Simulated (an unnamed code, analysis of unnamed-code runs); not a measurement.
# Random switching of an oxygen vacancy in an MgO gate insulator: threshold step, capture and emission times

A small transistor with one active trap in its gate insulator shows a drain current that jumps between two levels. A circuit designer needs the size of the jump. A device physicist wants to learn from its timing where the trap sits and where the energy curves of its two charge states cross. Here the trap is an oxygen vacancy in rock-salt MgO, empty in charge state +1 and filled in charge state 0. The first attempt below contains an error in one of the timing results, which a check exposes and which is then corrected.

| quantity | symbol | value | unit | origin |
| --- | --- | --- | --- | --- |
| relaxation energy of charge +1 (empty) from the structure of charge 0 | λ_A | 0.4936 | eV | computed [1] |
| relaxation energy of charge 0 (filled) from the structure of charge +1 | λ_B | 0.4330 | eV | computed [1] |
| static dielectric constant (geometric mean) | ε_s | 10.4 | – | computed [2] |
| thickness of the insulator | t_ox | 4 | nm | chosen condition |
| distance of the trap from the channel | x_t | 1.2 | nm | chosen condition |
| gate width | W | 50 | nm | chosen condition |
| gate length | L | 30 | nm | chosen condition |
| temperature | T | 300 | K | chosen condition |
| prefactor of both rates | k_0 | 1.00×10⁷ | 1/s | assumed; it holds the tunnelling factor and the carrier density |
| step of the gate voltage towards stronger inversion, from the point of equal times | δV | 0.1 | V | chosen condition |
| thermodynamic level above the valence edge, corrected | ε | 2.385 | eV | computed [1] |
| band gap | E_g | 5.02 | eV | computed [1] |

[1] Computed: unnamed code, LDA single points on the straight line between two relaxed structures.

[2] Computed: unnamed code, density-functional perturbation theory of the host, PBEsol.

Constants: e = 1.6022×10⁻¹⁹ C; ε_0 = 8.8542×10⁻¹² F/m; k_B = 8.6173×10⁻⁵ eV/K.

The computed level lies 2.385 eV above the valence edge and 2.635 eV below the conduction edge, close to mid-gap. The trap is assumed to exchange its electron with an n-type channel, at a gate voltage where both charge states are equally likely.

## The threshold step

Let z run from the channel (z = 0) to the gate (z = t_ox), and let a sheet of charge Q per area lie at x_t. At threshold the channel side is in a fixed condition, so the field F₀ at z = 0 is fixed. By Gauss's law the field beyond this charged layer is F₀ + Q/(ε₀ε_s). The gate voltage needed therefore changes by

ΔV = −∫ Q/(ε₀ε_s) dz (from x_t to t_ox) = −Q(t_ox − x_t)/(ε₀ε_s) = −Q(1 − x_t/t_ox)/C_ox,

with C_ox = ε₀ε_s/t_ox. Capture changes the charge by −e. Spreading it evenly over the gate area, the first approximation, means Q = −e/(WL), and

ΔV_t = e(1 − x_t/t_ox)t_ox/(ε₀ε_sWL).

With lengths in metres, ε₀ε_sWL = 8.8542×10⁻¹² × 10.4 × 50 × 30 × 10⁻¹⁸ = 1.381×10⁻²⁵ F m, so

ΔV_t = 1.6022×10⁻¹⁹ × (1 − 1.2/4) × 4×10⁻⁹ / 1.381×10⁻²⁵ V = 3.25 mV.

## Depth from the ratio of the times

Let τ_c be the mean wait for capture, τ_e that for emission, and ΔE the energy of the filled state less that of the empty state with its electron in the channel. If f is the share of time the trap is filled, balance requires (1 − f)/τ_c = f/τ_e. Thermal equilibrium gives f/(1 − f) = exp(−ΔE/k_BT), with spin degeneracy left out; it would move the point of equal times but not the slope. Hence

τ_c/τ_e = exp(ΔE/k_BT).

In strong inversion an added gate voltage δV is taken to fall wholly across the insulator. The potential at the trap rises by (x_t/t_ox)δV, and ΔE falls by (x_t/t_ox)eδV. Therefore

d ln(τ_c/τ_e)/dV = −(e/k_BT)(x_t/t_ox).

The thermal energy is k_BT = 8.6173×10⁻⁵ × 300 = 0.02585 eV, and the slope is

−1.2/(4 × 0.02585) = −11.6 V⁻¹.

No property of the lattice enters. Read backwards, the size of a measured slope times k_BT/e gives the relative depth x_t/t_ox.

## The crossing of the energy curves

Let x = 0 be the relaxed structure of the filled trap and x = 1 that of the empty one. The second approximation is a parabola for each state:

E_A = λ_A(1 − x)² (empty), E_B = λ_Bx² + ΔE (filled).

For ΔE = 0 they cross where √λ_A(1 − x) = √λ_B x, so

x_c = √λ_A/(√λ_A + √λ_B),

E₀ = λ_A(1 − x_c)² = λ_Aλ_B/(√λ_A + √λ_B)².

To see how bias moves the capture barrier E_c, differentiate the crossing condition λ_A(1 − x_c)² = λ_Bx_c² + ΔE:

dx_c/dΔE = −1/{2[λ_A(1 − x_c) + λ_Bx_c]},

β = dE_c/dΔE = −2λ_A(1 − x_c) dx_c/dΔE = λ_A(1 − x_c)/[λ_A(1 − x_c) + λ_Bx_c].

At ΔE = 0 this becomes √λ_A/(√λ_A + √λ_B), equal to x_c itself. The emission barrier is E_e = E_c − ΔE, so it takes the remaining share, 1 − β, with opposite sign.

The square roots are 0.7026 and 0.6580, with sum 1.361:

E₀ = 0.4936 × 0.4330/1.361² = 0.2137/1.361² = 0.115 eV,

β = 0.7026/1.361 = 0.516.

## Times and corner frequency: first attempt

Both rates are taken as k₀ times a Boltzmann factor of the barrier. At equal times

τ₀ = exp(E₀/k_BT)/k₀ = exp(0.115/0.02585)/(1.00×10⁷ s⁻¹) = 8.6×10⁻⁶ s.

For the noise spectrum, let p be the probability that the trap is filled. From dp/dt = (1 − p)/τ_c − p/τ_e, any deviation from f decays as exp(−Γt), with Γ = 1/τ_c + 1/τ_e. The threshold's autocovariance is ΔV_t² f(1 − f)exp(−Γ|t|), and its one-sided spectrum is

S = 4ΔV_t² f(1 − f) ∫ exp(−Γt) cos ωt dt (from 0 to ∞) = 4ΔV_t² f(1 − f) Γ/(Γ² + ω²).

The corner of this Lorentzian is at Γ, so

f_c = 1/τ_c + 1/τ_e = 2/(8.6×10⁻⁶ s) = 2.3×10⁵ Hz.

## The check and the correction

At the corner the spectrum must have dropped to half its low-frequency value. A signal at 2.3×10⁵ Hz has ω = 2π × 2.3×10⁵ s⁻¹, which is 2πΓ. The spectrum there is down by 1 + (2π)², a factor of about 40 instead of 2.

The spectrum is a function of angular frequency. Its corner is at ω = Γ, and the first attempt read that value as cycles per second. Dividing by 2π gives

f_c = (1/τ_c + 1/τ_e)/2π = 1/(πτ₀) = 1/(π × 8.6×10⁻⁶ s) = 37000 Hz.

The time τ₀ and the barriers are untouched by the slip.

## A tenth of a volt more on the gate

For δV = 0.1 V towards stronger inversion,

ΔE = −(1.2/4) × 0.1 = −0.0300 eV,

E_c = E₀ + βΔE = 0.115 + 0.516 × (−0.0300) = 0.0995 eV,

E_e = E_c − ΔE = 0.0995 + 0.0300 = 0.130 eV,

f = 1/[1 + exp(−0.0300/0.02585)] = 0.761.

The capture time falls to a little over half, and the emission time not quite doubles. Their logarithms have slopes of nearly equal size, about 6 per volt each, with capture slightly the steeper because the empty state has the larger relaxation energy.

## Parabolas against computed curves

The reference uses LDA energies at further points on the straight line between the two structures.

Computed points of the two curves, each over its own minimum (computed: unnamed code, LDA single points on the straight line between two relaxed structures):

| x | charge +1 (eV) | charge 0 (eV) |
| --- | --- | --- |
| −0.60 | 1.2597 | 0.1655 |
| −0.30 | 0.8330 | 0.0408 |
| 0 | 0.4936 | 0 |
| 0.33 | 0.2219 | 0.0489 |
| 0.67 | 0.0539 | 0.1978 |
| 1.00 | 0 | 0.4330 |
| 1.30 | 0.0446 | 0.7201 |
| 1.60 | 0.1785 | 1.0733 |

For each state a cubic spline with not-a-knot ends was drawn through the four points from x = 0 to x = 1. The filled curve was shifted by ΔE, and the crossing and the slopes there were read off.

| quantity | model | reference value | unit | model less reference |
| --- | --- | --- | --- | --- |
| barrier at equal times: parabolas against the computed curves | 0.115 | 0.117 (a) | eV | −0.0020 (−1.7 %) |
| share β against the slopes of the computed curves at their crossing | 0.516 | 0.517 (b) | – | −0.0010 (−0.2 %) |
| capture barrier after the step | 0.0995 | 0.102 (a) | eV | −0.0025 (−2.5 %) |

(a) Crossing of cubic splines (not-a-knot) through the computed points between the two minima.

(b) Slopes of cubic splines (not-a-knot) through the computed points between the two minima.

The share β is only 0.0010 below the reference. The barrier at equal times is 0.0020 eV too low, and the table shows why. At x = 0.33 the filled state's parabola gives about 0.047 eV against the computed 0.0489 eV, while the empty state's points follow their parabola closely. The filled state is stiffer near its minimum than its distant end point suggests, which lifts the crossing.

After the gate step, the linear formula adds a small error of the same sign. For equal λ the crossing is at x_c = (1 − ΔE/λ)/2, so E_c = (λ + ΔE)²/4λ. The neglected term ΔE²/4λ is about 0.0005 eV.

This comparison tests the parabolic shape only, since both sides share the LDA end points. LDA tends to spread defect states too widely and so to understate the distortion, and the supercell omits the response of more distant ions. Both argue for larger relaxation energies and a higher barrier. If both λ were 10 % larger, E₀ would rise by 10 % and τ₀ by a factor of about 1.6, while β would not change.

## What the two slopes tell, and what limits the result

The difference of the two logarithmic slopes gives the depth. The share of capture in that difference gives β, and with it the position of the crossing and the ratio λ_A/λ_B, but not the barrier height. For this vacancy the slopes differ in size by only some 7 %, so a measurement must be better than that to tell the crossing from a symmetric one. The channel's carrier density also grows with gate voltage and steepens the fall of τ_c; left uncorrected, this makes both the depth and β appear too large.

The 3.25 mV is a mean step. In a small channel the current follows uneven paths, and single traps scatter about this value. The alignment with the channel is also an assumption: at this depth a whole volt on the gate moves the level by only 0.3 eV, so a trap much further from the channel's Fermi level would stay in one state. The classical barrier leaves out tunnelling of the nuclei, which would shorten both times.

The input that limits the times is the assumed prefactor k₀. It contains the electron's tunnelling through the insulator, which varies exponentially with depth, and may be wrong by orders of magnitude. The times scale as 1/k₀ and the corner frequency as k₀, so a factor of ten in k₀ moves each by a factor of ten. The threshold step, the two slopes and β do not depend on it.

Measured cost of this study's runs, whether or not they are used above (unnamed code), all on 4 threads of Intel Xeon Platinum 8488C (Sapphire Rapids), shared host:

| run | level | formula | atoms | charge | k-mesh | cutoff | runs | wall time |
| --- | --- | --- | --- | --- | --- | --- | --- | --- |
| cell relaxation | PBEsol | MgO | 2 | 0 | 11×11×11 | 420 eV | 1 | 1.8 s |
| DFPT phonons | PBEsol | MgO | 2 | 0 | 10×10×10 | 420 eV | 1 | 2.7 s |
| cell relaxation | LDA | MgO | 2 | 0 | 11×11×11 | 420 eV | 1 | 1.3 s |
| relaxation of atoms | LDA, spin-polarised | Mg32O31 | 63 | +1 | 1×1×1 | 420 eV | 1 | 17 s |
| relaxation of atoms | LDA | Mg32O31 | 63 | 0 | 1×1×1 | 420 eV | 1 | 9.2 s |
| write-host-input (post-processing) | LDA | MgO | 2 | 0 | – | – | 1 | 0.33 s |
| SCF | LDA | MgO | 8 | 0 | 2×2×2 | 420 eV | 1 | 0.3 s |
| SCF, from a saved state | LDA, spin-polarised | Mg32O31 | 63 | +1 | 1×1×1 | 420 eV | 8 | 4.4 to 7 s each |
| SCF, from a saved state | LDA | Mg32O31 | 63 | 0 | 1×1×1 | 420 eV | 8 | 2.3 to 3.1 s each |

Each time is that of one step. Some steps read the files of earlier runs, which need not all be listed here.
